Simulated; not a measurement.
# Se on Ru(0001): change of the work function

Aim: the work function of Ru(0001) at several coverages of Se (fcc site), and the dipole that each adsorbate carries.

Main program and level: unnamed code; plane-wave DFT, PBE, built-in PAW.

Report form: the programs' logs are mostly left out.

**1. Set-up**

The cell holds 4 atoms: 4 Ru. Its edges and angles: a = 2.700 Å, b = 2.700 Å, c = 24.415 Å, α = 90.0°, β = 90.0°, γ = 60.0°. Vacuum lies along c.

**2. The clean slab**

The bare slab comes first, as the zero from which every change is counted. The two lowest layers are held at bulk places and the upper ones relax. The dipole correction removes the false field that a one-sided slab makes across the periodic vacuum, so each face gets a flat vacuum level of its own.

Input file input.yaml:

```yaml
crystal:
  lattice:
    - [2.7, 0.0, 0.0]
    - [1.35, 2.3382685902, 0.0]
    - [0.0, 0.0, 24.4152]
  atoms:
    - { symbol: Ru, position: [0.6666666667, 0.6666666667, 0.3686228251] }
    - { symbol: Ru, position: [0.0, 0.0, 0.4562076084] }
    - { symbol: Ru, position: [0.6666666667, 0.6666666667, 0.5437923916] }
    - { symbol: Ru, position: [0.0, 0.0, 0.6313771749] }
kpoints:
  mp_grid: { grid: [12, 12, 1] }
hamiltonian:
  xc: pbe
scf:
  occupations: { method: fermi_dirac, width: 0.1 }
  convergence: { dr2_threshold: 1.0e-08 }
efield:
  axis: 3
  dipole_correction: true
  ramp_position: 0.97
  ramp_width: 0.06
relax:
  f_tol: 0.02
  max_steps: 60
  constraints: [{ sites: [0, 1] }]
output:
  write_potential: true
  write_density: true
  volumetric_format: npy
```

Launch:

```bash
$ dft run input.yaml --threads 4 --pin off --max-ram 16384MiB --backend cpu --events-out ev --progress --plain --runs-dir out
```

Elapsed: 10 s, on 4 threads of Arm Neoverse V1, shared host; peak memory 0.46 GiB; 37 s of CPU time.

Step by step:

```
step  energy less that of the first step (eV)  largest force component (eV/Å)
   1                                   0.0000                          0.5365
   2                                  -0.0100                          0.2640
   3                                  -0.0132                          0.0173
```

Forces are held to the 6 operations that the run works with; a distortion that breaks them can't arise in this run.

The atoms that moved most (Å):

```
atom     dx     dy      dz  length
 Ru4  0.000  0.000  -0.034   0.034
 Ru3  0.000  0.000   0.019   0.019
```

The relaxed structure:

```cif
data_structure
_symmetry_space_group_name_H-M 'P 1'
_symmetry_Int_Tables_number 1
_cell_length_a 2.7000
_cell_length_b 2.7000
_cell_length_c 24.4152
_cell_angle_alpha 90.000
_cell_angle_beta 90.000
_cell_angle_gamma 60.000
_cell_volume 154.14
loop_
_atom_site_label
_atom_site_type_symbol
_atom_site_fract_x
_atom_site_fract_y
_atom_site_fract_z
_atom_site_occupancy
Ru1 Ru 0.66667 0.66667 0.36862 1
Ru2 Ru 0.00000 0.00000 0.45621 1
Ru3 Ru 0.66667 0.66667 0.54459 1
Ru4 Ru 0.00000 0.00000 0.62999 1
```

This step gave:

```
energy at zero smearing        : -23512.6524 eV
work function, upper face      : 5.046 eV
work function, lower face      : 5.075 eV
dipole along the normal        : 0.001038 e·Å
step between the vacuum levels : -0.02975 eV
```

Running mean over 2.138 Å of the planar mean; the ramp of the sawtooth is left out. Electron's electrostatic potential energy less the Fermi level against z:

z (Å), electron's electrostatic potential energy less the Fermi level (eV) and a bar from the least value:
```
      3.0        5.1 ##############################
      3.5        5.1 ##############################
      4.0        5.1 ##############################
      4.5        5.1 ##############################
      5.0        5.1 ##############################
      5.5        5.0 ##############################
      6.0        5.0 ##############################
      6.5        4.8 ##############################
      7.0        3.9 ############################
      7.5        0.7 ########################
      8.0       -6.3 #############
      8.5      -12.3 #####
      9.0      -14.2 ##
      9.5      -14.5 #
     10.0      -14.6 #
     10.5      -14.7 #
     11.0      -14.8 #
     11.5      -14.8 #
     12.0      -14.6 #
     12.5      -14.7 #
     13.0      -14.9 #
     13.5      -15.0 #
     14.0      -15.4 
     14.5      -15.4 
     15.0      -14.8 #
     15.5      -14.1 ##
     16.0      -11.4 ######
     16.5       -4.5 ################
     17.0        1.8 #########################
     17.5        4.2 #############################
     18.0        4.8 ##############################
     18.5        5.0 ##############################
     19.0        5.0 ##############################
     19.5        5.0 ##############################
     20.0        5.0 ##############################
     20.5        5.0 ##############################
     21.0        5.0 ##############################
```

The relaxation took 3 steps and lowered the energy by 0.013 eV; the largest force on the free atoms ends at 0.017 eV/Å.

The work function of the upper face is 5.05 eV.

**3. The covered slab, k-mesh 4×4×1, coverage 0.111 ML**

System of this step: Se/Ru(0001). The cell holds 37 atoms: 36 Ru and 1 Se. Its edges and angles: a = 8.100 Å, b = 8.100 Å, c = 26.634 Å, α = 90.0°, β = 90.0°, γ = 60.0°. Vacuum lies along c.

The clean slab as it ended is repeated in the plane and the adsorbate is set on one face; the cell's size fixes the coverage, and the k-mesh shrinks with it to keep the sampling density about even. Adsorbate and upper layers relax, since the dipole depends on the height.

Input file input.yaml:

```yaml
crystal:
  lattice:
    - [8.1, 0.0, 0.0]
    - [4.05, 7.0148057706, 0.0]
    - [0.0, 0.0, 26.6344171137]
  atoms:
    - { symbol: Ru, position: [0.2222222222, 0.2222222222, 0.3379086526] }
    - { symbol: Ru, position: [0.0, 0.0, 0.4181957485] }
    - { symbol: Ru, position: [0.2222222222, 0.2222222222, 0.4992108029] }
    - { symbol: Ru, position: [0.0, 0.0, 0.5774974233] }
    - { symbol: Ru, position: [0.2222222222, 0.5555555556, 0.3379086526] }
    - { symbol: Ru, position: [0.0, 0.3333333333, 0.4181957485] }
    - { symbol: Ru, position: [0.2222222222, 0.5555555556, 0.4992108029] }
    - { symbol: Ru, position: [0.0, 0.3333333333, 0.5774974233] }
[... 25 atom lines left out ...]
    - { symbol: Ru, position: [0.6666666667, 0.6666666667, 0.4181957485] }
    - { symbol: Ru, position: [0.8888888889, 0.8888888889, 0.4992108029] }
    - { symbol: Ru, position: [0.6666666667, 0.6666666667, 0.5774974233] }
    - { symbol: Se, position: [0.1111111111, 0.1111111111, 0.6620913474] }
kpoints:
  mp_grid: { grid: [4, 4, 1] }
hamiltonian:
  xc: pbe
scf:
  occupations: { method: fermi_dirac, width: 0.1 }
  convergence: { dr2_threshold: 1.0e-08 }
efield:
  axis: 3
  dipole_correction: true
  ramp_position: 0.97
  ramp_width: 0.06
relax:
  f_tol: 0.02
  max_steps: 60
  constraints:
    - { sites: [0, 1, 4, 5, 8, 9, 12, 13, 16, 17, 20, 21, 24, 25, 28, 29, 32, 33] }
output:
  write_potential: true
  write_density: true
  volumetric_format: npy
```

It took 12 min on 4 threads; peak memory 9 GiB; 34 min of CPU time.

The steps of the relaxation:

```
step  energy less that of the first step (eV)  largest force component (eV/Å)
   1                                   0.0000                          2.7635
   2                                  -0.5080                          1.0695
   3                                  -0.5536                          0.5249
   4                                  -0.5746                          0.0572
   5                                  -0.5750                          0.0363
   6                                  -0.5751                          0.0013
```

Forces are held to the 6 operations that the run works with; a distortion that breaks them can't arise in this run.

The atoms that moved most (Å):

```
atom      dx      dy      dz  length
Se37   0.000   0.000  -0.301   0.301
 Ru4  -0.006  -0.003   0.040   0.040
Ru16   0.006  -0.003   0.040   0.040
 Ru8   0.000   0.006   0.040   0.040
Ru24   0.000  -0.030  -0.002   0.030
Ru20   0.026   0.015  -0.002   0.030
Ru32  -0.026   0.015  -0.002   0.030
Ru23   0.005  -0.003  -0.020   0.020
```

The relaxed structure:

```xyz
37
Lattice="8.1000 0.0000 0.0000 4.0500 7.0148 0.0000 0.0000 0.0000 26.6344" Properties=species:S:1:pos:R:3
Ru    2.7000    1.5588    9.0000
Ru    0.0000    0.0000   11.1384
Ru    2.6984    1.5579   13.2951
Ru   -0.0056   -0.0032   15.4210
Ru    4.0500    3.8971    9.0000
Ru    1.3500    2.3383   11.1384
Ru    4.0445    3.9003   13.2988
Ru    1.3500    2.3447   15.4210
Ru    5.4000    6.2354    9.0000
Ru    2.7000    4.6765   11.1384
Ru    5.4000    6.2372   13.2951
Ru    2.7027    4.6750   15.3658
Ru    5.4000    1.5588    9.0000
Ru    2.7000    0.0000   11.1384
Ru    5.4000    1.5525   13.2988
Ru    2.7056   -0.0032   15.4210
Ru    6.7500    3.8971    9.0000
Ru    4.0500    2.3383   11.1384
Ru    6.7555    3.9003   13.2988
Ru    4.0762    2.3534   15.3791
Ru    8.1000    6.2354    9.0000
Ru    5.4000    4.6765   11.1384
Ru    8.1048    6.2326   13.2765
Ru    5.4000    4.6463   15.3791
Ru    8.1000    1.5588    9.0000
Ru    5.4000    0.0000   11.1384
Ru    8.1016    1.5579   13.2951
Ru    5.4000    0.0031   15.3658
Ru    9.4500    3.8971    9.0000
Ru    6.7500    2.3383   11.1384
Ru    9.4500    3.9026   13.2765
Ru    6.7238    2.3534   15.3791
Ru   10.8000    6.2354    9.0000
Ru    8.1000    4.6765   11.1384
Ru   10.7952    6.2326   13.2765
Ru    8.0973    4.6750   15.3658
Se    1.3500    0.7794   17.3332
```

Numbers from this step:

```yaml
energy_at_zero_smearing: -217085.4282 eV
work_function_upper_face: 4.982 eV
work_function_lower_face: 5.076 eV
dipole_along_the_normal: 0.02965 e·Å
step_between_the_vacuum_levels: -0.09443 eV
```

Running mean over 2.138 Å of the planar mean; the ramp of the sawtooth is left out. Table of electron's electrostatic potential energy less the Fermi level by z:

z (Å), electron's electrostatic potential energy less the Fermi level (eV) and a bar from the least value:
```
        4        5.1 ##############################
        5        5.1 ##############################
        6        5.0 ##############################
        7        3.9 ############################
        8       -6.3 #############
        9      -14.2 #
       10      -14.7 #
       11      -14.8 #
       12      -14.7 #
       13      -14.9 #
       14      -15.2 
       15      -14.8 #
       16      -11.8 #####
       17        0.8 ########################
       18        3.9 ############################
       19        4.7 ##############################
       20        5.0 ##############################
       21        5.0 ##############################
       22        5.0 ##############################
       23        5.0 ##############################
```

The relaxation took 6 steps and lowered the energy by 0.58 eV; the largest force on the free atoms ends at 0.0013 eV/Å.

The covered face has 4.98 eV, -0.06 eV against the clean one; the bare back face has moved by +0.00 eV, a measure of how thin the slab is.

**4. Adsorbate added, k-mesh 6×6×1, coverage 0.25 ML**

System of this step: Se/Ru(0001). The cell holds 17 atoms: 16 Ru and 1 Se. Its edges and angles: a = 5.400 Å, b = 5.400 Å, c = 26.634 Å, α = 90.0°, β = 90.0°, γ = 60.0°. Vacuum lies along c.

Another coverage, to see how the dipoles act on each other as their distance changes.

Input file input.yaml:

```yaml
crystal:
  lattice:
    - [5.4, 0.0, 0.0]
    - [2.7, 4.6765371804, 0.0]
    - [0.0, 0.0, 26.6344171137]
  atoms:
    - { symbol: Ru, position: [0.3333333333, 0.3333333333, 0.3379086526] }
    - { symbol: Ru, position: [0.0, 0.0, 0.4181957485] }
    - { symbol: Ru, position: [0.3333333333, 0.3333333333, 0.4992108029] }
    - { symbol: Ru, position: [0.0, 0.0, 0.5774974233] }
    - { symbol: Ru, position: [0.3333333333, 0.8333333333, 0.3379086526] }
    - { symbol: Ru, position: [0.0, 0.5, 0.4181957485] }
    - { symbol: Ru, position: [0.3333333333, 0.8333333333, 0.4992108029] }
    - { symbol: Ru, position: [0.0, 0.5, 0.5774974233] }
    - { symbol: Ru, position: [0.8333333333, 0.3333333333, 0.3379086526] }
    - { symbol: Ru, position: [0.5, 0.0, 0.4181957485] }
    - { symbol: Ru, position: [0.8333333333, 0.3333333333, 0.4992108029] }
    - { symbol: Ru, position: [0.5, 0.0, 0.5774974233] }
    - { symbol: Ru, position: [0.8333333333, 0.8333333333, 0.3379086526] }
    - { symbol: Ru, position: [0.5, 0.5, 0.4181957485] }
    - { symbol: Ru, position: [0.8333333333, 0.8333333333, 0.4992108029] }
    - { symbol: Ru, position: [0.5, 0.5, 0.5774974233] }
    - { symbol: Se, position: [0.1666666667, 0.1666666667, 0.6620913474] }
kpoints:
  mp_grid: { grid: [6, 6, 1] }
hamiltonian:
  xc: pbe
scf:
  occupations: { method: fermi_dirac, width: 0.1 }
  convergence: { dr2_threshold: 1.0e-08 }
efield:
  axis: 3
  dipole_correction: true
  ramp_position: 0.97
  ramp_width: 0.06
relax:
  f_tol: 0.02
  max_steps: 60
  constraints: [{ sites: [0, 1, 4, 5, 8, 9, 12, 13] }]
output:
  dos: { projected: true, e_range: [-8, 4] }
  write_potential: true
  write_density: true
  volumetric_format: npy
  elf: true
```

Wall time 2.5 min (4 threads); peak memory 2.7 GiB.

The steps of the relaxation:

```
step  energy less that of the first step (eV)  largest force component (eV/Å)
   1                                   0.0000                          2.7859
   2                                  -0.4835                          1.0762
   3                                  -0.5180                          0.5238
   4                                  -0.5463                          0.0592
   5                                  -0.5466                          0.0246
   6                                  -0.5467                          0.0031
```

The run keeps the 6 symmetry operations that it works with, so distortions that break them were not tested.

The atoms that moved most (Å):

```
atom      dx      dy      dz  length
Se17   0.000   0.000  -0.308   0.308
Ru15   0.000   0.000  -0.047   0.047
 Ru4   0.008   0.004   0.015   0.018
 Ru8   0.000  -0.009   0.015   0.018
Ru12  -0.008   0.004   0.015   0.018
```

Final coordinates:

```
Ru Se
1.0
     5.40000    0.00000    0.00000
     2.70000    4.67654    0.00000
     0.00000    0.00000   26.63442
Ru Se
16 1
Direct
  0.33333 0.33333 0.33791
  0.00000 0.00000 0.41820
  0.33351 0.33351 0.49937
  0.00094 0.00094 0.57808
  0.33333 0.83333 0.33791
  0.00000 0.50000 0.41820
  0.33351 0.83298 0.49937
  0.00094 0.49811 0.57808
  0.83333 0.33333 0.33791
  0.50000 0.00000 0.41820
  0.83298 0.33351 0.49937
  0.49811 0.00094 0.57808
  0.83333 0.83333 0.33791
  0.50000 0.50000 0.41820
  0.83333 0.83333 0.49746
  0.50000 0.50000 0.57756
  0.16667 0.16667 0.65053
```

This step gave:

| Quantity | Value |
| --- | --- |
| energy at zero smearing | -99522.1804 eV |
| work function, upper face | 4.914 eV |
| work function, lower face | 5.055 eV |
| dipole along the normal | 0.01964 e·Å |
| step between the vacuum levels | -0.1407 eV |

The density of states has structure finer than the step of the table below, so its rows give means over 0.25 eV, whole bins alone (the curve runs from -8 to 1.98 eV). Peaks (eV: height): -4.420: 44.7, -3.310: 60.3, -2.620: 46.5, -2.110: 47.5, -1.740: 50.8, -1.680: 43.1, 1.650: 39.9.

The density of states by energy, zero at the Fermi level; means over each step:

```
energy (eV)  density of states (states/eV a cell)
      -7.75                                     0
      -7.50                                 0.205
      -7.25                                 0.907
      -7.00                                 0.919
      -6.75                                  1.04
      -6.50                                  1.14
      -6.25                                  1.91
      -6.00                                  9.85
      -5.75                                  18.5
      -5.50                                  20.5
      -5.25                                  21.6
      -5.00                                  18.6
      -4.75                                  20.8
      -4.50                                  26.4
      -4.25                                  23.1
      -4.00                                  19.5
      -3.75                                  20.6
      -3.50                                  15.3
      -3.25                                  23.9
      -3.00                                  18.8
      -2.75                                  29.9
      -2.50                                  24.9
      -2.25                                  25.2
      -2.00                                  35.1
      -1.75                                  29.9
      -1.50                                  23.1
      -1.25                                  19.7
      -1.00                                  18.1
      -0.75                                  14.3
      -0.50                                  20.5
      -0.25                                  19.3
       0.00                                  17.1
       0.25                                  18.9
       0.50                                  15.8
       0.75                                  23.0
       1.00                                  27.6
       1.25                                  26.8
       1.50                                  24.5
       1.75                                  18.3
```

Projected DOS per atom over height of the atomic layer and energy from the Fermi level. Layers: Ru4 Ru4 Ru4 Ru4 Se from below.

Ten even steps from '_' (0.00 states/eV) to '@' (2.43 states/eV), each cell a mean:
```
------==::
++####++::
##******..
++==----..
**----++..
**----++..
++----==--
##====**::
@@++++##::
********::
****##**--
--======**
======----
==++====--
++**++**++
--++++==::
::##%%==::
__====..__
__________
__________
__________
__________
```
Columns: height of the atomic layer (Å) from 9 to 17.3 (not evenly spaced); rows upwards: energy from the Fermi level (eV) from -7.96 to 1.95.

ELF in the ca plane at fractional y = 0.000, with atoms of Ru within 0.2 Å of it. It is the smooth field of the valence electrons, not physical close to the nuclei.

Values, 8 rows by 16 columns, each cell a mean:
```
0.28 0.27 0.51 0.46 0.27 0.28 0.41 0.55 0.20 0.18 0.07 0.01 0.00 0.00 0.00 0.00
0.37 0.28 0.29 0.29 0.30 0.31 0.28 0.30 0.19 0.04 0.00 0.00 0.00 0.00 0.00 0.00
0.32 0.27 0.33 0.31 0.29 0.29 0.29 0.35 0.18 0.06 0.01 0.00 0.00 0.00 0.00 0.00
0.31 0.28 0.52 0.49 0.28 0.29 0.45 0.54 0.25 0.31 0.13 0.02 0.00 0.00 0.00 0.00
0.29 0.27 0.51 0.46 0.28 0.27 0.44 0.54 0.47 0.71 0.45 0.07 0.00 0.00 0.00 0.00
0.37 0.28 0.28 0.28 0.29 0.32 0.28 0.28 0.61 0.80 0.64 0.13 0.01 0.00 0.00 0.00
0.32 0.27 0.33 0.31 0.28 0.29 0.31 0.35 0.58 0.79 0.61 0.12 0.01 0.00 0.00 0.00
0.31 0.28 0.51 0.49 0.29 0.29 0.46 0.52 0.41 0.63 0.36 0.05 0.00 0.00 0.00 0.00
```
Columns run along c (16.0 Å, from fractional 0.31 to 0.91 of the cell), rows up along a (5.4 Å). Atoms in or near the plane, at fractional coordinates: Ru at (0.42, 0.00), Ru at (0.58, 0.00), Ru at (0.42, 0.50), Ru at (0.58, 0.50).

Electrostatic potential energy in the ca plane at fractional y = 0.000, with atoms of Ru within 0.2 Å of it. With pseudopotentials it is smooth inside the atoms' cores, unlike the true potential.

Ten even steps from '0' (-85 eV) to '9' (10 eV), each cell a mean:
```
99999720027999999620048999999999999999999999
98899864468988899864579999999999999999999999
87689998899986789988899999999999999999999999
86679999999976689999999999999999999999999999
87789986689987789976789999999999999999999999
99999841148999999731258999999999999999999999
99999710027999999610038999999999999999999999
99999720037999999620048999999999999999999999
98899864468998899864478988999999999999999999
87689998899986689988899877899999999999999999
86679999999976689999999877899999999999999999
87789987789987789976789888899999999999999999
99999841148999999731158999999999999999999999
99999710017999999610038999999999999999999999
```
Columns run along c (16.0 Å, from fractional 0.31 to 0.91 of the cell; values clipped at the 3rd and 97th percentile), rows up along a (5.4 Å). Atoms in or near the plane, at fractional coordinates: Ru at (0.42, 0.00), Ru at (0.58, 0.00), Ru at (0.42, 0.50), Ru at (0.58, 0.50).

Valence density in the ca plane at fractional y = 0.000, with atoms of Ru within 0.2 Å of it. It is the smooth field of the valence electrons, not physical close to the nuclei.

Values in units of 1e0 e/Å³, 8 rows by 16 columns, each cell a mean:
```
0.4 0.4 4.3 3.1 0.4 0.4 2.4 4.8 0.2 0.0 0.0 0.0 0.0 0.0 0.0 0.0
1.2 0.6 0.6 0.5 0.8 0.9 0.4 0.6 0.1 0.0 0.0 0.0 0.0 0.0 0.0 0.0
0.9 0.5 1.0 0.8 0.7 0.7 0.7 1.1 0.1 0.0 0.0 0.0 0.0 0.0 0.0 0.0
0.3 0.4 5.7 4.2 0.4 0.3 3.3 6.4 0.3 0.1 0.0 0.0 0.0 0.0 0.0 0.0
0.4 0.4 4.3 3.1 0.4 0.4 2.6 5.0 0.4 0.2 0.0 0.0 0.0 0.0 0.0 0.0
1.2 0.6 0.5 0.5 0.8 1.0 0.4 0.6 0.6 0.6 0.1 0.0 0.0 0.0 0.0 0.0
0.9 0.5 1.1 0.8 0.6 0.8 0.7 1.3 0.5 0.5 0.1 0.0 0.0 0.0 0.0 0.0
0.3 0.4 5.7 4.2 0.4 0.4 3.4 6.5 0.4 0.2 0.0 0.0 0.0 0.0 0.0 0.0
```
Columns run along c (16.0 Å, from fractional 0.31 to 0.91 of the cell), rows up along a (5.4 Å). Atoms in or near the plane, at fractional coordinates: Ru at (0.42, 0.00), Ru at (0.58, 0.00), Ru at (0.42, 0.50), Ru at (0.58, 0.50).

The relaxation took 6 steps and lowered the energy by 0.55 eV; the largest force on the free atoms ends at 0.0031 eV/Å.

By hand: a sheet of dipoles makes a step −p/(ε₀A) in the electron's potential. With e/ε₀ = 180.95 V·Å, p = 0.01964 e·Å and A = 25.25 Å², that is −180.95 × (0.01964) / 25.25 = -0.141 eV, and the two vacuum levels of the run differ by -0.141 eV.

The covered face has 4.91 eV, -0.13 eV against the clean one; the bare back face has moved by -0.02 eV, a measure of how thin the slab is.

[end of part 1 of 2]

[Logs are printed without paths, hosts, clocks, repeated set-up lines and the standing remarks that a program may print on its own settings, such as how far it seeks lower states.]

[Hosts, paths, dates, database ids (printed as entryN), source tags and the programs' standing remarks are cut or masked in the printed files.]

[Maps of the electrostatic potential energy from the program leave out the sawtooth potential of an applied field or a dipole correction, so their vacuum need not be flat; planar profiles and work functions include it.]
